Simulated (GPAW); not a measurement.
# Screening of a field by VBr3 monolayer, part 2 of 2

Aim: the dipole that a field along the normal induces in VBr3 monolayer.

GPAW 26.7.0; GPAW, PAW setups; layer in a repeated cell with vacuum, relaxation of atoms and in-plane cell (the session's first sound run).

So far. Step 5 (Field on): The dipole is now -0.0964 e Å, against 7.3e-4 in the run without a field. Step 8 (In a field): The dipole is now 0.0964 e Å, against 7.3e-4 in the run without a field.

## Step 9: In a field

Level of this step: GPAW, PAW setups; slab in vacuum (GPAW).

run.py

```python
import json
import numpy as np
from ase import Atoms
from gpaw import GPAW, PW
from gpaw.external import ConstantElectricField

slab = Atoms(
    ['Br', 'Br', 'Br', 'V', 'V', 'Br', 'Br', 'Br'],
    positions=[
        [4.14024, 0.00000, 9.00000],
        [-2.07012, 3.58556, 9.00000],
        [1.23444, 2.13813, 9.00000],
        [0.00000, 3.81579, 10.46471],
        [3.30458, 1.90789, 10.46471],
        [2.46890, 0.00000, 11.92943],
        [-1.23444, 2.13813, 11.92943],
        [2.07012, 3.58556, 11.92943]],
    cell=[[6.60914, 0.0, 0.0], [-3.30457, 5.72368, 0.0], [0.0, 0.0, 20.9294]],
    pbc=[True, True, False],
    magmoms=[0.0, 0.0, 0.0, 1.0, 1.0, 0.0, 0.0, 0.0])

slab.calc = GPAW(mode=PW(400), xc='PBE', kpts={'size': (6, 6, 1), 'gamma': True},
                 occupations={'name': 'fermi-dirac', 'width': 0.05}, nbands='160%',
                 convergence={'density': 1e-05}, maxiter=200,
                 poissonsolver={'dipolelayer': 'xy'},
                 external=ConstantElectricField(0.2, [0, 0, 1]),
                 symmetry={'tolerance': 1e-3}, txt='slab.txt')
result = {}
energy = slab.get_potential_energy()
fermi = slab.calc.get_fermi_level()
v = slab.calc.get_electrostatic_potential().mean((0, 1)) - fermi
n = slab.calc.get_pseudo_density().mean((0, 1))
L = slab.cell[2, 2]
z = np.arange(len(v)) * L / len(v)
low, high = slab.positions[:, 2].min(), slab.positions[:, 2].max()
below, above = np.interp([low - 6.8, high + 6.8], z, v)
slopes = [np.interp(x, z, np.gradient(v, z)) for x in (low - 6.8, high + 6.8)]
eps = np.array([[slab.calc.get_eigenvalues(k, s) for k in range(len(slab.calc.get_ibz_k_points()))]
                for s in range(slab.calc.get_number_of_spins())]) - fermi
top, bottom = eps[eps < 0].max(), eps[eps > 0].min()
dipole = slab.get_dipole_moment()[2]
print(f'energy {energy:.4f} eV, Fermi level {fermi:.4f} eV, dipole {dipole:.5f} e A')
print(f'potential 6.8 A off the faces, from the Fermi level: lower {below:.4f} eV, upper {above:.4f} eV')
print(f'slope of the potential there: lower {slopes[0]:.5f}, upper {slopes[1]:.5f} eV/A')
print(f'nearest levels on the mesh: {top:.4f} and {bottom:.4f} eV')
print('magnetic moment', round(slab.get_magnetic_moment(), 3))
result.update(energy=energy, fermi=fermi, dipole=dipole, below=below, above=above, slopes=slopes, edges=[top, bottom],
              z=z.tolist(), v=v.tolist(), n=n.tolist(), positions=slab.positions.tolist(),
              forces=slab.get_forces(apply_constraint=False).tolist(), moments=slab.get_magnetic_moments().tolist())
json.dump(result, open('result.json', 'w'))
```

Launch:

```console
OMP_NUM_THREADS=1 OPENBLAS_NUM_THREADS=1 python run.py
```

What it wrote:

```text
energy -33.9489 eV, Fermi level -3.2492 eV, dipole 0.19281 e A
potential 6.8 A off the faces, from the Fermi level: lower 6.0785 eV, upper 5.1562 eV
slope of the potential there: lower 0.00001, upper -0.00002 eV/A
nearest levels on the mesh: -0.0490 and 0.0113 eV
magnetic moment 4.0
```

It took 15 min on 1 thread of Intel Xeon Platinum 8259CL at 2.50GHz (Skylake/Cascade Lake), shared host; peak memory 1 GiB.

The electrostatic potential energy of an electron (without an applied field's), less the Fermi level, planar mean by z:

```tsv
z (Å)	electrostatic potential energy of an electron (without an applied field's), less the Fermi level, planar mean (eV)
0	5.62
1	6.08
2	6.08
3	6.08
4	6.08
5	6.08
6	6.07
7	5.99
8	4.18
9	-11.2
10	-1.93
11	-1.76
12	-11.4
13	3.72
14	5.10
15	5.15
16	5.16
17	5.16
18	5.16
19	5.16
20	5.16
```

The dipole is now 0.193 e Å, against 7.3e-4 in the run without a field.

## Step 10: In a field

Changes to run.py since step 9:

```diff
@@ -25,3 +25,3 @@
                  poissonsolver={'dipolelayer': 'xy'},
-                 external=ConstantElectricField(0.2, [0, 0, 1]),
+                 external=ConstantElectricField(0.3, [0, 0, 1]),
                  symmetry={'tolerance': 1e-3}, txt='slab.txt')
```

What it wrote:

```text
energy -33.9730 eV, Fermi level -3.2505 eV, dipole 0.28926 e A
potential 6.8 A off the faces, from the Fermi level: lower 6.3113 eV, upper 4.9276 eV
slope of the potential there: lower 0.00001, upper -0.00002 eV/A
nearest levels on the mesh: -0.0488 and 0.0113 eV
magnetic moment 4.0
```

Wall time 14 min (1 thread); peak memory 1 GiB.

Table of electrostatic potential energy of an electron (without an applied field's), less the Fermi level, planar mean by z:

```tsv
z (Å)	electrostatic potential energy of an electron (without an applied field's), less the Fermi level, planar mean (eV)
0.0	5.62
0.5	6.31
1.0	6.31
1.5	6.31
2.0	6.31
2.5	6.31
3.0	6.31
3.5	6.31
4.0	6.31
4.5	6.31
5.0	6.31
5.5	6.31
6.0	6.31
6.5	6.29
7.0	6.22
7.5	5.91
8.0	4.39
8.5	-2.11
9.0	-11.1
9.5	-4.05
10.0	-1.89
10.5	-4.38
11.0	-1.81
11.5	-5.86
12.0	-11.5
12.5	-1.72
13.0	3.51
13.5	4.65
14.0	4.87
14.5	4.92
15.0	4.93
15.5	4.93
16.0	4.93
16.5	4.93
17.0	4.93
17.5	4.93
18.0	4.93
18.5	4.93
19.0	4.93
19.5	4.93
20.0	4.93
20.5	4.93
```

The dipole is now 0.289 e Å, against 7.3e-4 in the run without a field.

## Step 11: The series

The members are put on one axis.

This step: induced dipole against applied field (GPAW 26.7.0).

Table of dipole along the normal by field:

```tsv
field (V/Å)	dipole along the normal (e·Å)
-0.200	-0.193
-0.100	-0.0964
-0.050	-0.0482
0.000	7.3e-4
0.050	0.0482
0.100	0.0964
0.200	0.193
0.300	0.289
```

## Step 12: A changed run

One more run, with changed settings.

This step: GPAW, PAW setups; slab in vacuum (GPAW 26.7.0).

Changes to run.py since step 10:

```diff
@@ -23,5 +23,5 @@
                  occupations={'name': 'fermi-dirac', 'width': 0.05}, nbands='160%',
-                 convergence={'density': 1e-05}, maxiter=200,
+                 convergence={'density': 1e-05}, maxiter=100,
                  poissonsolver={'dipolelayer': 'xy'},
-                 external=ConstantElectricField(0.3, [0, 0, 1]),
+                 external=ConstantElectricField(1.5, [0, 0, 1]),
                  symmetry={'tolerance': 1e-3}, txt='slab.txt')
```

What it wrote:

```text
energy -35.2991 eV, Fermi level -4.4970 eV, dipole 2.45085 e A
potential 6.8 A off the faces, from the Fermi level: lower 13.5662 eV, upper 2.3218 eV
slope of the potential there: lower -0.53907, upper 0.01161 eV/A
nearest levels on the mesh: -0.0252 and 0.0318 eV
magnetic moment 3.835
```

The job ended after 27 min (1 thread; peak memory 1 GiB).

The run finished. A setting was moved off its sound value on purpose, so it serves as a test and not as the result.

The fault put into the input: a field far too strong (field = 1.5).

Side by side:

```tsv
quantity	this run	sound run	difference
dipole along the normal (e·Å)	2.4508	7.253e-4	2.45
sum of the site moments (μB)	3.3783	3.5055	-0.127
```

One result that differs is the dipole along the normal, 2.45 e·Å against 7.3e-4 e·Å.

## Step 13: Results

```json
{"work function, both faces": "5.61 eV", "dipole along the normal": "7.3e-4 e Å", "induced dipole per field": "0.964 e Å per V/Å", "out-of-plane polarisability per area, α/(ε0 A)": "4.61 Å"}
```

What this shows: The field induces 0.964 e Å per V/Å, a polarisable thickness α/(ε0 A) of 4.61 Å beside 2.93 Å between the outermost nuclei. A perfect conductor would give the distance between its two image planes; a dielectric of thickness t gives t(1 - 1/ε). The induced dipole is linear in the field over this range. The small printed dipole stands for a step of -3.5 meV from the lower to the upper face, and the probes find -3.9 meV; values this small are near the numerical noise of both. One magnetic start was tried; another order may lie lower. The layer's cell and atoms come from the relaxation; spin-orbit coupling and temperature are left out.

[Logs are printed without paths, hosts, clocks, repeated set-up lines and the standing remarks that a program may print on its own settings, such as how far it seeks lower states.]

[Hosts, paths, dates, database ids (printed as entryN), source tags and the programs' standing remarks are cut or masked in the printed files.]
